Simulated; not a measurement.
## Surface bands of Pb(100), 13 layers

Aim: the slab bands of Pb(100), 13 layers, with their weight on the outer layers.

Calculated with an electronic-structure code; plane-wave DFT, PBE, built-in PAW, in the first sound run; inputs show where later runs differ.

**1. Set-up**

The cell holds 13 atoms: 13 Pb. Cell: a = 3.500 Å, b = 3.500 Å, c = 47.700 Å, α = 90.0°, β = 90.0°, γ = 90.0°. Vacuum lies along c.

Coordinates:

```cif
data_structure
_symmetry_space_group_name_H-M 'P 1'
_symmetry_Int_Tables_number 1
_cell_length_a 3.5002
_cell_length_b 3.5002
_cell_length_c 47.7000
_cell_angle_alpha 90.000
_cell_angle_beta 90.000
_cell_angle_gamma 90.000
_cell_volume 584.38
loop_
_atom_site_label
_atom_site_type_symbol
_atom_site_fract_x
_atom_site_fract_y
_atom_site_fract_z
_atom_site_occupancy
Pb1 Pb 0.00000 0.00000 0.18868 1
Pb2 Pb 0.50000 0.50000 0.24057 1
Pb3 Pb 0.00000 0.00000 0.29245 1
Pb4 Pb 0.50000 0.50000 0.34434 1
Pb5 Pb 0.00000 0.00000 0.39623 1
Pb6 Pb 0.50000 0.50000 0.44811 1
Pb7 Pb 0.00000 0.00000 0.50000 1
Pb8 Pb 0.50000 0.50000 0.55189 1
Pb9 Pb 0.00000 0.00000 0.60377 1
Pb10 Pb 0.50000 0.50000 0.65566 1
Pb11 Pb 0.00000 0.00000 0.70755 1
Pb12 Pb 0.50000 0.50000 0.75943 1
Pb13 Pb 0.00000 0.00000 0.81132 1
```

**2. Relaxation**

The structure is relaxed first, because levels and dipoles at a surface follow the positions of the outer atoms.

The input, input.yaml:

```yaml
crystal:
  lattice:
    - [3.5001785669, 0.0, 0.0]
    - [0.0, 3.5001785669, 0.0]
    - [0.0, 0.0, 47.7]
  atoms:
    - { symbol: Pb, position: [0.0, 0.0, 0.1886792453] }
    - { symbol: Pb, position: [0.5, 0.5, 0.2405660377] }
    - { symbol: Pb, position: [0.0, 0.0, 0.2924528302] }
    - { symbol: Pb, position: [0.5, 0.5, 0.3443396226] }
    - { symbol: Pb, position: [0.0, 0.0, 0.3962264151] }
    - { symbol: Pb, position: [0.5, 0.5, 0.4481132075] }
    - { symbol: Pb, position: [0.0, 0.0, 0.5] }
    - { symbol: Pb, position: [0.5, 0.5, 0.5518867925] }
    - { symbol: Pb, position: [0.0, 0.0, 0.6037735849] }
    - { symbol: Pb, position: [0.5, 0.5, 0.6556603774] }
    - { symbol: Pb, position: [0.0, 0.0, 0.7075471698] }
    - { symbol: Pb, position: [0.5, 0.5, 0.7594339623] }
    - { symbol: Pb, position: [0.0, 0.0, 0.8113207547] }
kpoints:
  mp_grid: { grid: [12, 12, 1] }
hamiltonian:
  xc: pbe
scf:
  occupations: { method: fermi_dirac, width: 0.1 }
  convergence: { dr2_threshold: 1.0e-08 }
efield:
  axis: 3
  dipole_correction: true
  ramp_position: 0.97
  ramp_width: 0.06
relax:
  f_tol: 0.01
  max_steps: 60
  constraints: [{ sites: [3, 4, 5, 6, 7, 8, 9] }]
output:
  write_potential: true
  write_density: true
  volumetric_format: npy
```

Command:

```bash
$ dft run input.yaml --threads 4 --pin off --max-ram 12288MiB --backend cpu --events-out ev --progress --plain --runs-dir out
```

Numbers of over 12 decimals in the logs are rounded to 6 here.

Output:

```text
Engine: dft, aarch64-unknown-linux-gnu
Pseudopotentials: kind: paw
Pseudopotential: Pb, paw, valence charge 14, recommended cutoff 420 eV (normal), Pb.paw
Functional definition: PBE
  parameter kappa = 0.804
  parameter beta = 0.066725
  exchange = pbe_x(kappa = kappa, mu = beta*pi^2/3)
  correlation = pbe_c(beta = beta)
Crystal: 13 atoms, lattice volume = 584.385 Å³
Basis set: ecut = 420 eV, 11395 PW (Γ), exchange–correlation on 48×48×640 points (8 copies of the dense FFT grid, shifted against one another)
Bands: 110, of which v1, the nominal top of the filled ones, is band 91 counted from 1 (90 counted from 0)
Symmetry: 8 space group operations
k-points: 28 of 144
Non-local potential: Pb, projectors of the file, l = 0: 2, l = 1: 2, l = 2: 2, l = 3: 2
PAW form: soft (Blöchl's): semilocal exchange-correlation on the pseudo side does not see the compensation charge
PAW one-centre angular grid: Pb, 590 points (default); XC on 64 Gauss nodes
Initial density: superposition of atomic densities (neutral atoms: chi_scale 0, normalization atom), corrected by the library's trained network
Initial wavefunctions: pseudopotential atomic-orbital guess
Functional: x = pbe(κ = 0.804, μ = 0.219515), c = pbe(β = 0.066725)
SCF iter   1: F=—  HF=-154782.849274 eV  |F-HF|=—  |Δ(HF+E_count)|=         —  Δρ=1.01e-3  dr2=5.99e-1  ethr=1.77e-3  p=0.000 e·Å  D=7.47e-14 V/Å  ΔV_dip=-0.00 eV  dr2_dipole=2.49e-7  V_vac-E_F(+/−)=3.67/3.67 eV  ⟨swp⟩=7.1  Hψ=12322  notcnv=0  defer=8
efield: sawtooth ramp at fractional position 0.9700 (set: `efield.ramp_position`, or a place that a band, a saddle search or an elastic batch's reference lends), width 0.0600; the density the first Hamiltonian is built on has a dipole p = 0.000 e·Å; the dipole correction subtracts the counter field D = 7.47e-14 V/Å, which shifts the + side's vacuum level by -0.00 eV against the − side's; the planar-averaged density in the ramp window peaks in size at 1.2e-5 e/Å³
preconditioner: auto → LDOS  [metal: Δε(μ)=0.022 eV  Ē_g=16.009 eV  σ=0.100 eV  W_gap=0.06  n_scr=118 (ndim 8)  ℏωp=20.7 eV  f_vac=0.304  D(μ)=7.90/eV (n_scr^D=22)  β→1.0]
SCF iter   2: F=—  HF=-154782.845244 eV  |F-HF|=—  |Δ(HF+E_count)|=   4.03e-3  Δρ=3.59e-4  dr2=4.47e-3  ethr=3.29e-4  p=0.000 e·Å  D=1.24e-6 V/Å  ΔV_dip=-0.00 eV  dr2_dipole=2.71e-7  V_vac-E_F(+/−)=3.71/3.71 eV  ⟨swp⟩=1.7  Hψ=3639  notcnv=0  defer=44
SCF iter   3: F=—  HF=-154782.844630 eV  |F-HF|=—  |Δ(HF+E_count)|=   6.14e-4  Δρ=3.20e-4  dr2=1.09e-3  ethr=2.46e-6  p=0.000 e·Å  D=1.25e-6 V/Å  ΔV_dip=-0.00 eV  dr2_dipole=9.47e-12  V_vac-E_F(+/−)=3.72/3.72 eV  ⟨swp⟩=2.0  Hψ=5644  notcnv=0  defer=44
SCF iter   4: F=—  HF=-154782.844384 eV  |F-HF|=—  |Δ(HF+E_count)|=   2.46e-4  Δρ=3.93e-5  dr2=1.49e-5  ethr=6.01e-7  p=0.000 e·Å  D=3.98e-7 V/Å  ΔV_dip=-0.00 eV  dr2_dipole=6.04e-10  V_vac-E_F(+/−)=3.72/3.72 eV  ⟨swp⟩=2.0  Hψ=5558  notcnv=0  defer=44
SCF iter   5: F=—  HF=-154782.844450 eV  |F-HF|=—  |Δ(HF+E_count)|=   6.64e-5  Δρ=1.18e-5  dr2=1.51e-6  ethr=8.21e-9  p=-0.000 e·Å  D=-5.03e-8 V/Å  ΔV_dip=0.00 eV  dr2_dipole=2.64e-11  V_vac-E_F(+/−)=3.72/3.72 eV  ⟨swp⟩=2.0  Hψ=5648  notcnv=0  defer=44
SCF iter   6: F=—  HF=-154782.844450 eV  |F-HF|=—  |Δ(HF+E_count)|=   7.73e-8  Δρ=3.30e-6  dr2=8.76e-8  ethr=8.29e-10  p=-0.000 e·Å  D=-6.66e-8 V/Å  ΔV_dip=0.00 eV  dr2_dipole=9.33e-12  V_vac-E_F(+/−)=3.73/3.73 eV  ⟨swp⟩=2.0  Hψ=5561  notcnv=0  defer=44
SCF iter   7: F=—  HF=-154782.844450 eV  |F-HF|=—  |Δ(HF+E_count)|=   2.73e-8  Δρ=8.55e-7  dr2=1.17e-8  ethr=5.49e-12  p=-0.000 e·Å  D=-2.35e-8 V/Å  ΔV_dip=0.00 eV  dr2_dipole=1.18e-13  V_vac-E_F(+/−)=3.73/3.73 eV  ⟨swp⟩=10.0  Hψ=22885  notcnv=0
SCF iter   8: F=-154782.844450 eV  HF=-154782.844450 eV  |F-HF|=8.73e-11  |Δ(HF+E_count)|=   3.43e-9  Δρ=2.47e-7  dr2=7.79e-10  ethr=5.49e-12  p=-0.000 e·Å  D=-6.51e-9 V/Å  ΔV_dip=0.00 eV  dr2_dipole=1.65e-14  V_vac-E_F(+/−)=3.73/3.73 eV  ⟨swp⟩=8.2  Hψ=19188  notcnv=0
SCF 1 converged in 8 iterations: F = -154782.844450 eV  dr2 = 7.79e-10
  greatest PAW one-centre occupation: 0.978 electrons in one spin orbital (limit 2), on the Pb atom at site 0 (counted from 0), in its partial waves of l = 2
relax step   1: F+E_penalty+E_count = -154782.84445048 eV  Δ(F+E_penalty+E_count) = +0.000e0 eV  max|allowed force component| = 3.548e-1 eV/Å  Δτ_max = 0.0000 Å  (8 SCF iters, accepted)
Initial density: handed on by an earlier stage of this run
Initial wavefunctions: those handed on with the density
iter 1 solved again at ethr=6.70e-5 eV; its pass at ethr=3.10e-3 eV (dr2=1.22e-1 eV) is discarded
SCF iter   1: F=—  HF=-154782.917644 eV  |F-HF|=—  |Δ(HF+E_count)|=         —  Δρ=1.60e-3  dr2=1.25e-1  ethr=6.70e-5  p=-0.000 e·Å  D=-6.51e-9 V/Å  ΔV_dip=0.00 eV  dr2_dipole=2.25e-12  V_vac-E_F(+/−)=3.72/3.72 eV  ⟨swp⟩=1.1  Hψ=11838  notcnv=0  defer=21
efield: sawtooth ramp at fractional position 0.9700 (set: `efield.ramp_position`, or a place that a band, a saddle search or an elastic batch's reference lends), width 0.0600; the density the first Hamiltonian is built on has a dipole p = -0.000 e·Å; the dipole correction subtracts the counter field D = -6.51e-9 V/Å, which shifts the + side's vacuum level by +0.00 eV against the − side's; the planar-averaged density in the ramp window peaks in size at 9.4e-7 e/Å³
preconditioner: auto → LDOS  [metal: Δε(μ)=0.005 eV  Ē_g=15.981 eV  σ=0.100 eV  W_gap=0.01  n_scr=118 (ndim 8)  ℏωp=20.7 eV  f_vac=0.298  D(μ)=8.02/eV (n_scr^D=22)  β→1.0]
SCF iter   2: F=—  HF=-154782.912939 eV  |F-HF|=—  |Δ(HF+E_count)|=   4.71e-3  Δρ=5.74e-4  dr2=1.55e-2  ethr=6.70e-5  p=-0.000 e·Å  D=-2.75e-7 V/Å  ΔV_dip=0.00 eV  dr2_dipole=3.17e-12  V_vac-E_F(+/−)=3.77/3.77 eV  ⟨swp⟩=1.3  Hψ=2996  notcnv=0  defer=21
SCF iter   3: F=—  HF=-154782.913011 eV  |F-HF|=—  |Δ(HF+E_count)|=   7.24e-5  Δρ=5.16e-4  dr2=2.97e-3  ethr=8.50e-6  p=-0.000 e·Å  D=-8.16e-9 V/Å  ΔV_dip=0.00 eV  dr2_dipole=1.81e-11  V_vac-E_F(+/−)=3.75/3.75 eV  ⟨swp⟩=2.2  Hψ=5435  notcnv=0  defer=21
SCF iter   4: F=—  HF=-154782.912300 eV  |F-HF|=—  |Δ(HF+E_count)|=   7.11e-4  Δρ=3.80e-5  dr2=1.05e-5  ethr=1.63e-6  p=-0.000 e·Å  D=-4.07e-8 V/Å  ΔV_dip=0.00 eV  dr2_dipole=2.11e-12  V_vac-E_F(+/−)=3.76/3.76 eV  ⟨swp⟩=2.1  Hψ=5385  notcnv=0  defer=21
SCF iter   5: F=—  HF=-154782.912360 eV  |F-HF|=—  |Δ(HF+E_count)|=   5.99e-5  Δρ=1.60e-5  dr2=1.74e-6  ethr=5.75e-9  p=-0.000 e·Å  D=-2.26e-8 V/Å  ΔV_dip=0.00 eV  dr2_dipole=5.40e-12  V_vac-E_F(+/−)=3.75/3.75 eV  ⟨swp⟩=2.9  Hψ=5993  notcnv=0  defer=25
[...]
SCF iter   7: F=—  HF=-154782.921815 eV  |F-HF|=—  |Δ(HF+E_count)|=   5.67e-8  Δρ=1.07e-6  dr2=1.91e-8  ethr=1.29e-10  p=-0.000 e·Å  D=-5.89e-9 V/Å  ΔV_dip=0.00 eV  dr2_dipole=1.70e-14  V_vac-E_F(+/−)=3.76/3.76 eV  ⟨swp⟩=2.0  Hψ=3486  notcnv=0  defer=44
SCF iter   8: F=-154782.921815 eV  HF=-154782.921815 eV  |F-HF|=6.98e-10  |Δ(HF+E_count)|=   2.62e-9  Δρ=3.40e-7  dr2=1.53e-9  ethr=5.49e-12  p=0.000 e·Å  D=4.93e-9 V/Å  ΔV_dip=-0.00 eV  dr2_dipole=6.13e-14  V_vac-E_F(+/−)=3.76/3.76 eV  ⟨swp⟩=9.0  Hψ=19851  notcnv=0
SCF 3 converged in 8 iterations: F = -154782.921815 eV  dr2 = 1.53e-9
  greatest PAW one-centre occupation: 0.978 electrons in one spin orbital (limit 2), on the Pb atom at site 2 (counted from 0), in its partial waves of l = 2
relax step   3: F+E_penalty+E_count = -154782.92181464 eV  Δ(F+E_penalty+E_count) = -9.454e-3 eV  max|allowed force component| = 1.220e-2 eV/Å  Δτ_max = 0.1011 Å  (8 SCF iters, accepted)
SCF iter   1: F=—  HF=-154782.922108 eV  |F-HF|=—  |Δ(HF+E_count)|=         —  Δρ=2.04e-4  dr2=9.94e-4  ethr=5.39e-6  p=0.000 e·Å  D=4.93e-9 V/Å  ΔV_dip=-0.00 eV  dr2_dipole=6.00e-13  V_vac-E_F(+/−)=3.76/3.76 eV  ⟨swp⟩=4.1  Hψ=7198  notcnv=0  defer=91
efield: sawtooth ramp at fractional position 0.9700 (set: `efield.ramp_position`, or a place that a band, a saddle search or an elastic batch's reference lends), width 0.0600; the density the first Hamiltonian is built on has a dipole p = 0.000 e·Å; the dipole correction subtracts the counter field D = 4.93e-9 V/Å, which shifts the + side's vacuum level by -0.00 eV against the − side's; the planar-averaged density in the ramp window peaks in size at 1.4e-6 e/Å³
preconditioner: auto → LDOS  [metal: Δε(μ)=0.017 eV  Ē_g=15.971 eV  σ=0.100 eV  W_gap=0.04  n_scr=118 (ndim 8)  ℏωp=20.7 eV  f_vac=0.294  D(μ)=8.04/eV (n_scr^D=22)  β→1.0]
SCF iter   2: F=—  HF=-154782.922062 eV  |F-HF|=—  |Δ(HF+E_count)|=   4.56e-5  Δρ=6.61e-5  dr2=3.36e-4  ethr=5.46e-7  p=-0.000 e·Å  D=-1.07e-8 V/Å  ΔV_dip=0.00 eV  dr2_dipole=9.31e-12  V_vac-E_F(+/−)=3.76/3.76 eV  ⟨swp⟩=1.2  Hψ=3561  notcnv=0  defer=91
SCF iter   3: F=—  HF=-154782.922057 eV  |F-HF|=—  |Δ(HF+E_count)|=   5.23e-6  Δρ=4.34e-5  dr2=1.64e-5  ethr=1.84e-7  p=-0.000 e·Å  D=-9.10e-9 V/Å  ΔV_dip=0.00 eV  dr2_dipole=6.74e-13  V_vac-E_F(+/−)=3.76/3.76 eV  ⟨swp⟩=2.0  Hψ=4204  notcnv=0  defer=91
SCF iter   4: F=—  HF=-154782.921986 eV  |F-HF|=—  |Δ(HF+E_count)|=   7.10e-5  Δρ=7.22e-6  dr2=1.21e-6  ethr=8.99e-9  p=-0.000 e·Å  D=-9.50e-9 V/Å  ΔV_dip=0.00 eV  dr2_dipole=6.71e-12  V_vac-E_F(+/−)=3.76/3.76 eV  ⟨swp⟩=2.1  Hψ=5475  notcnv=0  defer=91
SCF iter   5: F=—  HF=-154782.922126 eV  |F-HF|=—  |Δ(HF+E_count)|=   1.40e-4  Δρ=3.01e-6  dr2=2.19e-7  ethr=6.65e-10  p=-0.000 e·Å  D=-3.77e-9 V/Å  ΔV_dip=0.00 eV  dr2_dipole=1.98e-13  V_vac-E_F(+/−)=3.76/3.76 eV  ⟨swp⟩=2.0  Hψ=4904  notcnv=0  defer=91
SCF iter   6: F=—  HF=-154782.922126 eV  |F-HF|=—  |Δ(HF+E_count)|=   1.34e-9  Δρ=7.16e-7  dr2=1.09e-8  ethr=1.21e-10  p=-0.000 e·Å  D=-5.75e-9 V/Å  ΔV_dip=0.00 eV  dr2_dipole=4.06e-14  V_vac-E_F(+/−)=3.76/3.76 eV  ⟨swp⟩=1.4  Hψ=3014  notcnv=0  defer=91
SCF iter   7: F=-154782.922126 eV  HF=-154782.922126 eV  |F-HF|=3.20e-10  |Δ(HF+E_count)|=   2.71e-9  Δρ=2.86e-7  dr2=7.60e-10  ethr=5.49e-12  p=-0.000 e·Å  D=-3.30e-9 V/Å  ΔV_dip=0.00 eV  dr2_dipole=2.68e-14  V_vac-E_F(+/−)=3.76/3.76 eV  ⟨swp⟩=9.0  Hψ=19623  notcnv=0
SCF 4 converged in 7 iterations: F = -154782.922126 eV  dr2 = 7.60e-10
relax step   4: F+E_penalty+E_count = -154782.92212586 eV  Δ(F+E_penalty+E_count) = -3.112e-4 eV  max|allowed force component| = 2.367e-3 eV/Å  Δτ_max = 0.0213 Å  (7 SCF iters, accepted)
NSCF: frozen V_eff on 28 k-points
the band table was solved once a step of the walk had ended and its energy, with any forces and stress, was formed, with the checks that follow a solve (13564 applications of the Hamiltonian). They found nothing against the state; the energy, forces and stress were not computed again (output.eigenvalues in the input reference)
WARN: The output density's exchange-correlation potential varies sharply where the density is thin. Do not read a vacuum level from v_tot or v_xc, or from such a field of the output density. On a cell that repeats whose density bears no net charge and no dipole along the vacuum's axis use v_es (v_loc + v_h of the components); under efield.dipole_correction with no amplitude use v_es + v_field, which holds any externa [...]
SCF converged after 7 iterations
Free energy (F): -154782.922126 eV
Harris-Foulkes:  -154782.922126 eV  (|F-HF|=3.20e-10)
Internal energy: -154782.668411 eV  (E = F + TS)
E sigma→0 (E₀):  -154782.795269 eV
Entropy (-TS):   -0.253714 eV (-19.516 meV/atom)
Fermi energy:    6.206905 eV
Dipole field:    D = 0.000000 V/Å  (p = 0.000000 e·Å, saw-weighted, corrected)
Work function:   Φ+ = 3.7603 eV   Φ− = 3.7603 eV
Levels:          The Fermi level and band energies are counted from a zero that moves with the ramp; work functions are not
--- Per-component energies (eV) ---
  E_band       = -1345.967569
  E_kinetic    = 3752.930442
  E_local      = -208029.744294  (includes V_loc(G=0)·N_el)
  E_nonlocal   = 4543.873592
  E_hartree    = 102228.663143
  E_xc         = -2868.543623
  E_vxc        = -1720.161432  (∫ρ·V_xc dr)
  E_paw        = -135271.389667  (= ΣΔE_a)
  E_vpaw       = -4350.197865  (= ΣTr[D̂ρ^β])
  E_aug_tail   = 0.000642  (compensation charges beyond the density's cutoff)
  E_efield     = 0.000000  (sawtooth field / dipole correction)
  E_vefield    = -0.000000  (∫n·V_field dr)
  E_ewald      = 80861.541354
  E_smearing   = -0.253714  (= −TS)
  E_closure    = 0.000000  (closes the sum)
  Σ components = -154782.922126   (vs F -154782.922126, Δ=0.00e0)
--- Forces (eV/Å), atoms counted from 1 ---
  atom   1  Pb     0.00000000     0.00000000     0.00108042
  atom   2  Pb    -0.00000000     0.00000000    -0.00236643
  atom   3  Pb     0.00000000     0.00000000     0.00089395
  atom   4  Pb     0.00000000     0.00000000    -0.20118498
  atom   5  Pb     0.00000000     0.00000000     0.00076479
  atom   6  Pb    -0.00000000     0.00000000    -0.01145848
  atom   7  Pb     0.00000000     0.00000000     0.00000004
  atom   8  Pb    -0.00000000     0.00000000     0.01145844
  atom   9  Pb    -0.00000000     0.00000000    -0.00076476
  atom  10  Pb     0.00000000     0.00000000     0.20118502
  atom  11  Pb     0.00000000     0.00000000    -0.00089397
  atom  12  Pb     0.00000000     0.00000000     0.00236655
  atom  13  Pb    -0.00000000     0.00000000    -0.00108061
  max |Σ_I F_I| component: 1.84e-8 eV/Å
--- Band table (eV; the first three rows and the last of 28) ---
  k-point 0: bands = [... 87 lower, 8.5396, 8.5396, 8.5572, 8.7804, 8.7804, 8.9690, 8.9690, 9.2627, ... 15 higher]
  k-point 1: bands = [... 87 lower, 7.9016, 8.1490, 8.2908, 8.4171, 8.6421, 8.7543, 8.7551, 8.8804, ... 15 higher]
  k-point 2: bands = [... 87 lower, 6.5717, 7.0689, 7.1893, 7.7045, 7.8927, 8.4582, 8.6080, 8.7277, ... 15 higher]
  k-point 27: bands = [... 87 lower, 3.9320, 4.3748, 4.3748, 4.8826, 4.8826, 5.4472, 5.4472, 6.0657, ... 15 higher]
--- Relaxed structure (4 steps of the walk, 4 accepted, 0 SCFs on fresh bases) ---
  F+E_penalty+E_count = -154782.92212586 eV   max|allowed force component| = 2.367e-3 eV/Å
  atoms:
    - { symbol: Pb, position: [0, 0.0, 0.183310] }
    - { symbol: Pb, position: [0.5, 0.5, 0.233962] }
    - { symbol: Pb, position: [0, 0.0, 0.290381] }
    - { symbol: Pb, position: [0.5, 0.5, 0.3443396226] }
    - { symbol: Pb, position: [0.0, 0.0, 0.3962264151] }
    - { symbol: Pb, position: [0.5, 0.5, 0.4481132075] }
    - { symbol: Pb, position: [0.0, 0.0, 0.5] }
    - { symbol: Pb, position: [0.5, 0.5, 0.5518867925] }
    - { symbol: Pb, position: [0.0, 0.0, 0.6037735849] }
    - { symbol: Pb, position: [0.5, 0.5, 0.6556603774] }
    - { symbol: Pb, position: [0, 0.0, 0.709619] }
    - { symbol: Pb, position: [0.5, 0.5, 0.766038] }
    - { symbol: Pb, position: [0, 0.0, 0.816690] }
```

It took 3.1 min on 4 threads of Arm Neoverse V2, shared host; peak memory 2.2 GiB; 12 min of CPU time.

Relaxation path:

```tsv
step	energy less that of the first step (eV)	largest force component (eV/Å)
1	0.0000	0.3548
2	-0.0679	0.0875
3	-0.0774	0.0122
4	-0.0777	0.0024
```

Forces are held to the 8 operations that the run works with; a distortion that breaks them can't arise in this run.

The atoms that moved most (Å):

```tsv
atom	dx	dy	dz	length
Pb12	0.000	0.000	0.315	0.315
Pb2	0.000	0.000	-0.315	0.315
Pb13	0.000	0.000	0.256	0.256
Pb1	0.000	0.000	-0.256	0.256
Pb11	0.000	0.000	0.099	0.099
Pb3	0.000	0.000	-0.099	0.099
```

This step gave:

```
energy at zero smearing   : -154782.7953 eV
work function, upper face : 3.760 eV
```

The relaxation took 4 steps and lowered the energy by 0.078 eV; the largest force on the free atoms ends at 0.0024 eV/Å.

The work function of the upper face is 3.76 eV.

(Continued in part 2 of 3.)

[Logs are printed without paths, hosts, clocks, repeated set-up lines and the standing remarks that a program may print on its own settings, such as how far it seeks lower states.]

[Hosts, paths, dates, database ids (printed as entryN), source tags and the programs' standing remarks are cut or masked in the printed files.]

[Maps of the electrostatic potential energy from the program leave out the sawtooth potential of an applied field or a dipole correction, so their vacuum need not be flat; planar profiles and work functions include it.]
